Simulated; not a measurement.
# TePt (R-3m): electron–phonon coupling and resistivity, part 2 of 3

How good a conductor is TePt (R-3m) when only phonons scatter, and how much computing does the answer need?

DFT PBEsol, scalar-relativistic, plane waves, PAW; PAW set soft_1.

So far. Step 2 (Relaxing cell and atoms): The largest force is now 0.0042 eV/Å and the largest stress component 0.025 GPa. Step 3 (Relaxing tightly for phonons): The largest force is now 5.9e-4 eV/Å and the largest stress component 0.0039 GPa, small enough for phonons. The relaxed cell has a = 3.961, c = 19.883 Å (conventional setting).

### Step 4. Electron–phonon run: q 3×3×3, k 6×6×6, scattering 12×12×12

Phonons, couplings and the Boltzmann equation in one run.

Contents of input.yaml:

```yaml
crystal:
  lattice:
    - [1.9803757045, 1.1433704461, 6.6277701663]
    - [-1.9803757045, 1.1433704461, 6.6277701663]
    - [0.0, -2.2867408921, 6.6277701663]
  atoms:
    - { symbol: Te, position: [0.5983677833, 0.5983677833, 0.5983677833] }
    - { symbol: Te, position: [0.4016322167, 0.4016322167, 0.4016322167] }
    - { symbol: Pt, position: [0.8699280135, 0.8699280135, 0.8699280135] }
    - { symbol: Pt, position: [0.1300719865, 0.1300719865, 0.1300719865] }
kpoints:
  mp_grid: { grid: [6, 6, 6] }
hamiltonian:
  xc: pbesol
  pseudopotentials: { kind: paw, paw: { folder: soft_1 }, xc_functional: pbe }
scf:
  occupations: { method: methfessel_paxton, width: 0.2 }
output:
  eigenvalues: true
phonons:
  method: dfpt
  qmesh: [3, 3, 3]
  temperatures: { t_max: 1000, t_step: 50 }
  qpath:
    path:
      - [[0.0, 0.0, 0.0], [0.5, 0.5, 0.5]]
      - [[0.5, 0.0, 0.0], [0.0, 0.0, 0.0]]
    npoints: 6
  electrical_resistivity:
    mesh: [12, 12, 12]
    temperatures: [20.0, 50.0, 80.0, 100.0, 150.0, 200.0, 273.0, 300.0, 400.0, 500.0, 600.0, 800.0]
  superconductivity: { mesh: [12, 12, 12] }
```

Command:

```sh
$ dft run input.yaml --threads 16 --pin off --max-ram 92160MiB --backend cuda --events-out ev --progress --plain --runs-dir out --max-vram 78GiB
```

Numbers of over 12 decimals in the logs are rounded to 6 here.

The program printed:

```text
Warning: phonons: the dynamical matrix that this run interpolates holds no multipole term above the dipole-dipole one, and a site of this crystal is no centre of inversion, so its interpolated transverse optical and acoustic branches and sound speeds can stay off near Gamma, and the density of states and the thermodynamics with them. What a run solves at a wave vector of phonons.qpoints, Gamma apart, where the deck admits one, is free of this, and under fd what a larger phonons.supercell samples
[...]
Crystal: 4 atoms, lattice volume = 90.044 Å³
Basis set: ecut = 420 eV, 1763 PW (Γ), exchange–correlation on 96×96×96 points (8 copies of the dense FFT grid, shifted against one another)
Bands: 41, of which v1, the nominal top of the filled ones, is band 34 counted from 1 (33 counted from 0)
Symmetry: 12 space group operations
k-points: 32 of 216
[...]
SCF iter   1: F=—  HF=-38576.781665 eV  |F-HF|=—  |Δ(HF+E_count)|=         —  Δρ=7.94e-2  dr2=7.71e0  ethr=3.10e-3  ⟨swp⟩=8.2  Hψ=5946  notcnv=0
[...]
SCF iter   2: F=—  HF=-38575.625690 eV  |F-HF|=—  |Δ(HF+E_count)|=    1.16e0  S|Δr|=    0.00e0  Δρ=3.79e-2  dr2=1.82e0  ethr=3.10e-3  ⟨swp⟩=2.0  Hψ=2053  notcnv=0  defer=64
[...]
SCF iter  13: F=-38575.320437 eV  HF=-38575.320437 eV  |F-HF|=0.00e0  |Δ(HF+E_count)|=    0.00e0  S|Δr|=    0.00e0  Δρ=2.87e-8  dr2=9.45e-13  ethr=1.00e-12  ⟨swp⟩=12.9  Hψ=6472  notcnv=0
SCF 1 converged in 13 iterations: F = -38575.320437 eV  dr2 = 9.45e-13
[...]
SCF iter   1: F=—  HF=-38575.319912 eV  |F-HF|=—  |Δ(HF+E_count)|=         —  Δρ=7.67e-7  dr2=3.32e-10  ethr=1.85e-7  ⟨swp⟩=3.2  Hψ=8972  notcnv=0
eigensolver tolerance schedule: the retry pair's looser diagonalisation over-reported the residual by 379664.17 of it (diagonalisation noise at an unbounded share of the residual, at the tolerance the schedule requests for it); recorded, not acted on — ethr = c·dr2/N_el stays at c = 1.0e-1
[...]
SCF iter   2: F=—  HF=-38575.320437 eV  |F-HF|=—  |Δ(HF+E_count)|=   5.25e-4  S|Δr|=    0.00e0  Δρ=9.05e-7  dr2=6.18e-10  ethr=1.00e-12  ⟨swp⟩=4.0  Hψ=3980  notcnv=0
[...]
SCF 2 converged in 7 iterations: F = -38575.320437 eV  dr2 = 4.72e-12
[...]
SCF 3 converged in 13 iterations: F = -38575.320437 eV  dr2 = 9.52e-13
[...]
SCF converged after 13 iterations
[...]
Hall coefficient in a weak field at 50 K (a third of the trace): 1.571e-10 m³/C (how far it moves between the two finest meshes is not known); by each state's relaxation time: 1.584e-10 m³/C; by a constant relaxation time: 1.464e-10 m³/C
  mean free path at 80 K (of a tensor a third of its trace): 46.7 nm by what each carries, 42.5 by the Fermi surface alone
[...]
the resistivity times a path that all electrons share, by the Fermi surface of the deck's mesh alone (a third of the trace): 1.151e-15 Ω·m²
  not converged in the mesh (λ; λ_tr; the resistivity at 20 K by 16.96 %; the resistivity at 50 K by 18.70 %; the resistivity at 80 K by 18.57 %; the resistivity at 100 K by 18.40 %; the resistivity at 150 K by 18.14 %; the resistivity at 200 K by 18.02 %; the resistivity at 273 K by 17.96 %; the resistivity at 300 K by 17.95 %; the resistivity at 400 K by 17.97 %; the resistivity at 500 K by 18.03 %; the resistivity [...]
  vibrations of 27 cells: unjudged by the run; compare a larger repeat
  the changes of the potential over all sites missed a rigid shift's by 0.00 % (the site terms' by 0.05 %)
  at the force constants' own smearing the fine mesh and the k-points of their solves give squared frequencies that differ by 18.8 % of the larger at the most, at (0.3333, 0.3333, 0.3333)
--- Superconductivity: potentials and phonons of a 3×3×3 supercell ---
           mesh         λ    ħω_log (meV)  μ* declared at (meV)
       12×12×12    0.4399           9.299               12.360
          6×6×6    0.4199           9.301               12.342
          3×3×3    0.4338           9.037               11.782
  λ by the species' shares of the modes' patterns: Te 0.2032, Pt 0.2368
  with the Fermi level up to 22.8 meV (the hardest mode) off, states and modes as they are: density of states 0.9220 to 0.9419 /eV of one spin and cell, λ 0.4367 to 0.4442
  transition temperature on the deck's mesh (K), isotropic and anisotropic, restricted to the Fermi surface (FSR) and over the full bandwidth (FBW), and the last with the density of states resolved in a narrower window:
        μ*   McMillan   Allen–Dynes      iso. FSR      iso. FBW    aniso. FSR    aniso. FBW  narrow window
      0.08      1.072         1.095         0.960         0.960         0.981         0.981          0.981
      0.10      0.748         0.762         0.647         0.647         0.666         0.666          0.666
      0.12      0.489         0.498         0.411         0.411         0.427         0.427          0.427
      0.13      0.384         0.391         0.319         0.319         0.334         0.334          0.334
      0.14      0.295         0.299         0.243         0.243         0.256         0.256          0.256
      0.16      0.159         0.161         0.130         0.131         0.140         0.140          0.140
      0.20      0.028         0.028    none_found    none_found    none_found    none_found     none_found
  none_found: no transition down to 0.1 K
  isotope coefficients −∂ln Tc/∂ln M under μ* = 0.13, the force constants as they are, of the isotropic transitions restricted to the Fermi surface and over the full bandwidth: Te 0.108 and 0.108, Pt 0.170 and 0.170
  gaps at the Fermi level over the full bandwidth under μ* = 0.1, 0.166 K: 0.056 to 0.122 meV
[...]
not converged in the mesh (λ, the transition temperature): between neighbouring meshes, the two finest first, λ moves by 4.56 % and 3.32 % and the anisotropic transition temperature over the full bandwidth at μ* = 0.13 by 25.57 % and 39.50 %; converged means that the two finest part by at most 2.00 % and 5.00 %
  vibrations of 27 cells: unjudged by the run; compare a larger repeat
[...]
```

Elapsed: 72 s, on 1 × NVIDIA GB200 with 16 threads of Arm Neoverse V2, shared host; peak memory 6.8 GiB; 9.3 min of CPU time.

Reading the cycles: dr2 is the Hartree energy of the density residual (eV), the measure of convergence; HF is the Harris–Foulkes estimate of the energy, which meets the free energy F at convergence.

This step gave:

* zero point energy: 0.09077 eV/cell
* share of imaginary modes in the plain interpolation between solved wavevectors: 0
* highest frequency, solved or plainly interpolated: 183.4 cm⁻¹
* Debye temperature (second moment): 244 K
* resistivity at 300 K: 13.4 μΩ cm, mean of the axes
* coupling constant λ: 0.4399
* density of states at the Fermi level: 0.931 states/eV a spin and cell
* log mean phonon energy ħω_log: 9.299 meV
* transport coupling constant λ_tr: 0.4025, 0.4025, 0.4555 (xx, yy, zz)
* Drude plasma energy: 6.715, 6.715, 5.266 eV (xx, yy, zz)
* resistivity times mean free path: 9.8, 9.8, 14.92 × 10⁻¹⁶ Ω m² (xx, yy, zz)
* second-moment phonon energy ħω₂: 12.36 meV

Some points of the scattering mesh along the symmetry lines, up to three branches each (those of largest λ), at most 39 rows; the frequencies are those of the scattering step, which can differ from the solved and plainly interpolated ones; single rows converge slowly. Mode couplings:

```csv
q1,q2,q3,branch,ħω (meV),λ_q,half width (meV)
0.25,0.25,0.25,1,2.25,0.103,0.00152
0.25,0.25,0.25,2,2.25,0.103,0.00152
0.25,0.25,0.25,3,3.39,0.104,0.00347
0.4167,0.4167,0.4167,1,3.1,0.0811,0.00229
0.4167,0.4167,0.4167,2,3.1,0.0811,0.00229
0.4167,0.4167,0.4167,3,4.78,0.0913,0.00609
0.4167,0,0,1,6.59,0.0641,0.00814
0.4167,0,0,2,7.9,0.0497,0.00907
0.4167,0,0,3,9.31,0.057,0.0144
0.25,0,0,1,4.66,0.116,0.00738
0.25,0,0,2,4.82,0.0747,0.00508
0.25,0,0,3,7.27,0.141,0.0218
```

By its own test the run is not converged in the mesh. λ = 0.440 and 13.4 μΩ cm at 300 K. The run's own test puts 18 % between its two finest meshes on the component of the resistivity at 300 K that moves most, so it is not converged.

### Step 5. Resistivity: q 3×3×3, k 9×9×9, scattering 12×12×12

The next rung changes the k mesh of the density and its response.

Edit input.yaml of step 4 so:

```diff
@@ -11,3 +11,3 @@
 kpoints:
-  mp_grid: { grid: [6, 6, 6] }
+  mp_grid: { grid: [9, 9, 9] }
 hamiltonian:
```

The mesh is denser.

The program printed:

```text
[...]
Crystal: 4 atoms, lattice volume = 90.044 Å³
Basis set: ecut = 420 eV, 1763 PW (Γ), exchange–correlation on 96×96×96 points (8 copies of the dense FFT grid, shifted against one another)
Bands: 41, of which v1, the nominal top of the filled ones, is band 34 counted from 1 (33 counted from 0)
Symmetry: 12 space group operations
k-points: 85 of 729
[...]
0.13      0.393         0.400         0.328         0.328         0.342         0.342          0.342
      0.14      0.302         0.307         0.250         0.250         0.263         0.263          0.263
      0.16      0.164         0.166         0.135         0.135         0.145         0.145          0.145
      0.20      0.029         0.030    none_found    none_found    none_found    none_found     none_found
  none_found: no transition down to 0.1 K
[...]
vibrations of 27 cells: unjudged by the run; compare a larger repeat
[...]
[key lines of the parts left out:]
SCF converged after 12 iterations
```

It took 85 s on 1 × NVIDIA GB200 with 16 threads; peak memory 5.6 GiB.

This step gave:

| Quantity | Value |
| --- | --- |
| zero point energy | 0.09148 eV/cell |
| highest frequency, solved or plainly interpolated | 183.6 cm⁻¹ |
| Debye temperature (second moment) | 246 K |
| resistivity at 300 K | 13.48 μΩ cm, mean of the axes |
| coupling constant λ | 0.4412 |
| density of states at the Fermi level | 0.9305 states/eV a spin and cell |
| log mean phonon energy ħω_log | 9.354 meV |
| transport coupling constant λ_tr | 0.405, 0.405, 0.4583 (xx, yy, zz) |
| Drude plasma energy | 6.716, 6.716, 5.267 eV (xx, yy, zz) |
| resistivity times mean free path | 9.799, 9.799, 14.92 × 10⁻¹⁶ Ω m² (xx, yy, zz) |
| second-moment phonon energy ħω₂ | 12.38 meV |

Resistivity, by row:

```
T (K)  ρ_xx (μΩ cm)    ρ_yy    ρ_zz  ρ by Ziman's lowest order, mean  ρ by relaxation times, mean  within 2 % of the coarser mesh
   20        0.1024  0.1024  0.2099                           0.1854                       0.1561                              no
   50        0.9896  0.9896   1.891                              1.4                        1.353                              no
   80         2.172   2.172   4.077                            2.916                        2.902                              no
  100         2.977   2.977   5.555                            3.937                         3.95                              no
  150         4.935   4.935   9.143                            6.434                        6.495                              no
  200         6.827   6.827   12.61                            8.864                        8.958                              no
  273         9.534   9.534   17.57                            12.35                        12.48                              no
  300         10.53   10.53   19.39                            13.63                        13.78                              no
  400         14.19   14.19   26.09                            18.36                        18.55                              no
  500         17.84   17.84   32.77                            23.09                         23.3                              no
  600         21.49   21.49   39.45                            27.81                        28.06                              no
  800          28.8    28.8   52.83                            37.29                        37.57                              no
```

By its own test the run is not converged in the mesh. λ = 0.441 and 13.5 μΩ cm at 300 K, against 0.440 and 13.4 in the run with q 3×3×3, k 6×6×6, scattering 12×12×12 (+0.3 % and +0.6 %).

### Step 6. Resistivity: q 3×3×3, k 12×12×12, scattering 18×18×18

The next rung changes the k mesh of the density and its response; the scattering mesh, which samples the Fermi surface.

Edit input.yaml of step 5 so:

```diff
@@ -11,3 +11,3 @@
 kpoints:
-  mp_grid: { grid: [9, 9, 9] }
+  mp_grid: { grid: [12, 12, 12] }
 hamiltonian:
@@ -29,4 +29,4 @@
   electrical_resistivity:
-    mesh: [12, 12, 12]
+    mesh: [18, 18, 18]
     temperatures: [20.0, 50.0, 80.0, 100.0, 150.0, 200.0, 273.0, 300.0, 400.0, 500.0, 600.0, 800.0]
-  superconductivity: { mesh: [12, 12, 12] }
+  superconductivity: { mesh: [18, 18, 18] }
```

The program printed:

```text
[...]
Crystal: 4 atoms, lattice volume = 90.044 Å³
Basis set: ecut = 420 eV, 1763 PW (Γ), exchange–correlation on 96×96×96 points (8 copies of the dense FFT grid, shifted against one another)
Bands: 41, of which v1, the nominal top of the filled ones, is band 34 counted from 1 (33 counted from 0)
Symmetry: 12 space group operations
k-points: 189 of 1728
[...]
0.13      0.396         0.403         0.330         0.330         0.345         0.345          0.345
      0.14      0.305         0.310         0.251         0.251         0.265         0.265          0.265
      0.16      0.165         0.168         0.136         0.136         0.146         0.146          0.146
      0.20      0.030         0.030    none_found    none_found    none_found    none_found     none_found
  none_found: no transition down to 0.1 K
[...]
vibrations of 27 cells: unjudged by the run; compare a larger repeat
[...]
[key lines of the parts left out:]
SCF converged after 12 iterations
```

Run time: 2.7 min. Hardware: 1 × NVIDIA GB200 with 16 threads; peak memory 6.2 GiB.

This step gave:

```yaml
zero_point_energy: 0.09146 eV/cell
highest_frequency_solved_or_plainly_interpolated: 183.8 cm⁻¹
resistivity_at_300_k: 13.44 μΩ cm, mean of the axes
coupling_constant_lambda: 0.4415
density_of_states_at_the_fermi_level: 0.9379 states/eV a spin and cell
log_mean_phonon_energy_omega_log: 9.383 meV
transport_coupling_constant_lambda_tr: 0.4051, 0.4051, 0.4588 (xx, yy, zz)
drude_plasma_energy: 6.767, 6.767, 5.231 eV (xx, yy, zz)
resistivity_times_mean_free_path: 9.665, 9.665, 15.01 × 10⁻¹⁶ Ω m² (xx, yy, zz)
second_moment_phonon_energy_omega: 12.41 meV
```

The Eliashberg function α²F has structure finer than the step of the table below, so its rows give means over 0.5 meV, whole bins alone (the curve runs from 0.089 to 22.7 meV). Peaks (meV: height): α²F 7.92: 0.268, 12.02: 0.298, 18.61: 0.319, 19.32: 0.344, 20.75: 0.268, 21.46: 0.256, 22.35: 0.466; α²F tr 7.92: 0.294, 12.02: 0.273, 18.61: 0.334, 19.32: 0.410, 20.75: 0.312, 21.46: 0.275, 22.53: 0.409.

Table of Eliashberg function α²F by phonon energy; means over each step:

| phonon energy (meV) | α²F | α²F tr |
| --- | --- | --- |
| 0.5 | 5.6e-5 | 0 |
| 1.0 | 6.1e-4 | 1.6e-4 |
| 1.5 | 0.00193 | 7.2e-4 |
| 2.0 | 0.00395 | 0.00188 |
| 2.5 | 0.00785 | 0.00447 |
| 3.0 | 0.0149 | 0.00966 |
| 3.5 | 0.0269 | 0.0188 |
| 4.0 | 0.0407 | 0.0288 |
| 4.5 | 0.0615 | 0.0461 |
| 5.0 | 0.0868 | 0.0687 |
| 5.5 | 0.107 | 0.0895 |
| 6.0 | 0.133 | 0.121 |
| 6.5 | 0.188 | 0.189 |
| 7.0 | 0.206 | 0.215 |
| 7.5 | 0.156 | 0.156 |
| 8.0 | 0.216 | 0.235 |
| 8.5 | 0.107 | 0.115 |
| 9.0 | 0.131 | 0.148 |
| 9.5 | 0.0981 | 0.114 |
| 10.0 | 0.0307 | 0.0355 |
| 10.5 | 0 | 0 |
| 11.0 | 0.0886 | 0.0656 |
| 11.5 | 0.222 | 0.192 |
| 12.0 | 0.273 | 0.250 |
| 12.5 | 0.155 | 0.141 |
| 13.0 | 0.0710 | 0.0796 |
| 13.5 | 0.0944 | 0.0911 |
| 14.0 | 0.173 | 0.139 |
| 14.5 | 0.0304 | 0.0228 |
| 15.0 | 0 | 0 |
| 15.5 | 0 | 0 |
| 16.0 | 0 | 0 |
| 16.5 | 0 | 0 |
| 17.0 | 0 | 0 |
| 17.5 | 6.8e-4 | 5.7e-4 |
| 18.0 | 0.0444 | 0.0380 |
| 18.5 | 0.241 | 0.256 |
| 19.0 | 0.211 | 0.247 |
| 19.5 | 0.283 | 0.312 |
| 20.0 | 0.222 | 0.233 |
| 20.5 | 0.180 | 0.199 |
| 21.0 | 0.234 | 0.257 |
| 21.5 | 0.195 | 0.212 |
| 22.0 | 0.141 | 0.145 |

By its own test the run is not converged in the mesh. λ = 0.442 and 13.4 μΩ cm at 300 K, against 0.441 and 13.5 in the run with q 3×3×3, k 9×9×9, scattering 12×12×12 (+0.1 % and -0.3 %).

### Step 7. Coupling and resistivity: q 3×3×3, k 15×15×15, scattering 24×24×24

The next rung changes the k mesh of the density and its response; the scattering mesh, which samples the Fermi surface.

Edit input.yaml of step 6 so:

```diff
@@ -11,3 +11,3 @@
 kpoints:
-  mp_grid: { grid: [12, 12, 12] }
+  mp_grid: { grid: [15, 15, 15] }
 hamiltonian:
@@ -29,4 +29,4 @@
   electrical_resistivity:
-    mesh: [18, 18, 18]
+    mesh: [24, 24, 24]
     temperatures: [20.0, 50.0, 80.0, 100.0, 150.0, 200.0, 273.0, 300.0, 400.0, 500.0, 600.0, 800.0]
-  superconductivity: { mesh: [18, 18, 18] }
+  superconductivity: { mesh: [24, 24, 24] }
```

The program printed:

```text
[...]
Crystal: 4 atoms, lattice volume = 90.044 Å³
Basis set: ecut = 420 eV, 1763 PW (Γ), exchange–correlation on 96×96×96 points (8 copies of the dense FFT grid, shifted against one another)
Bands: 41, of which v1, the nominal top of the filled ones, is band 34 counted from 1 (33 counted from 0)
Symmetry: 12 space group operations
k-points: 344 of 3375
[...]
0.20      0.026         0.027    none_found    none_found    none_found    none_found     none_found
  none_found: no transition down to 0.1 K
[...]
converged in the mesh: between neighbouring meshes, the two finest first, λ moves by 0.07 % and 4.54 % and the anisotropic transition temperature over the full bandwidth at μ* = 0.13 by 0.90 % and 25.94 %; converged means that the two finest part by at most 2.00 % and 5.00 %
  vibrations of 27 cells: unjudged by the run; compare a larger repeat
[...]
[key lines of the parts left out:]
SCF converged after 12 iterations
```

Run time: 5.9 min. Hardware: 1 × NVIDIA GB200 with 16 threads; peak memory 17 GiB; 72 min of CPU time.

Numbers from this step:

* zero point energy: 0.09137 eV/cell
* highest frequency, solved or plainly interpolated: 183.5 cm⁻¹
* resistivity at 300 K: 13.36 μΩ cm, mean of the axes
* coupling constant λ: 0.4378
* density of states at the Fermi level: 0.9271 states/eV a spin and cell
* log mean phonon energy ħω_log: 9.364 meV
* transport coupling constant λ_tr: 0.4021, 0.4021, 0.456 (xx, yy, zz)
* Drude plasma energy: 6.785, 6.785, 5.231 eV (xx, yy, zz)
* resistivity times mean free path: 9.684, 9.684, 15.05 × 10⁻¹⁶ Ω m² (xx, yy, zz)
* second-moment phonon energy ħω₂: 12.40 meV

Solved on the 3×3×3 mesh alone; all other wavevectors are interpolated. The phonon branches at the labelled points (cm⁻¹):

| point | branch 1 | branch 2 | branch 3 | branch 4 | branch 9 | branch 10 | branch 11 | branch 12 |
| --- | --- | --- | --- | --- | --- | --- | --- | --- |
| Γ | 0 | 0 | 0 | 89 | 159 | 168 | 180 | 180 |
| halfway | 18 | 18 | 27 | 89 | 157 | 166 | 180 | 180 |
| T | 27 | 27 | 43 | 89 | 156 | 166 | 180 | 180 |
| jump to L | 58 | 69 | 80 | 94 | 164 | 176 | 180 | 181 |
| halfway | 38 | 40 | 60 | 92 | 160 | 173 | 181 | 182 |
| Γ | 0 | 0 | 0 | 89 | 159 | 168 | 180 | 180 |

By its own test the run is not converged in the mesh. λ = 0.438 and 13.4 μΩ cm at 300 K, against 0.442 and 13.4 in the run with q 3×3×3, k 12×12×12, scattering 18×18×18 (-0.8 % and -0.6 %).

[end of part 2 of 3]

[Logs are printed without paths, hosts, clocks, repeated set-up lines and the standing remarks that a program may print on its own settings, such as how far it seeks lower states.]

[Hosts, paths, dates, database ids (printed as entryN), source tags and the programs' standing remarks are cut or masked in the printed files.]
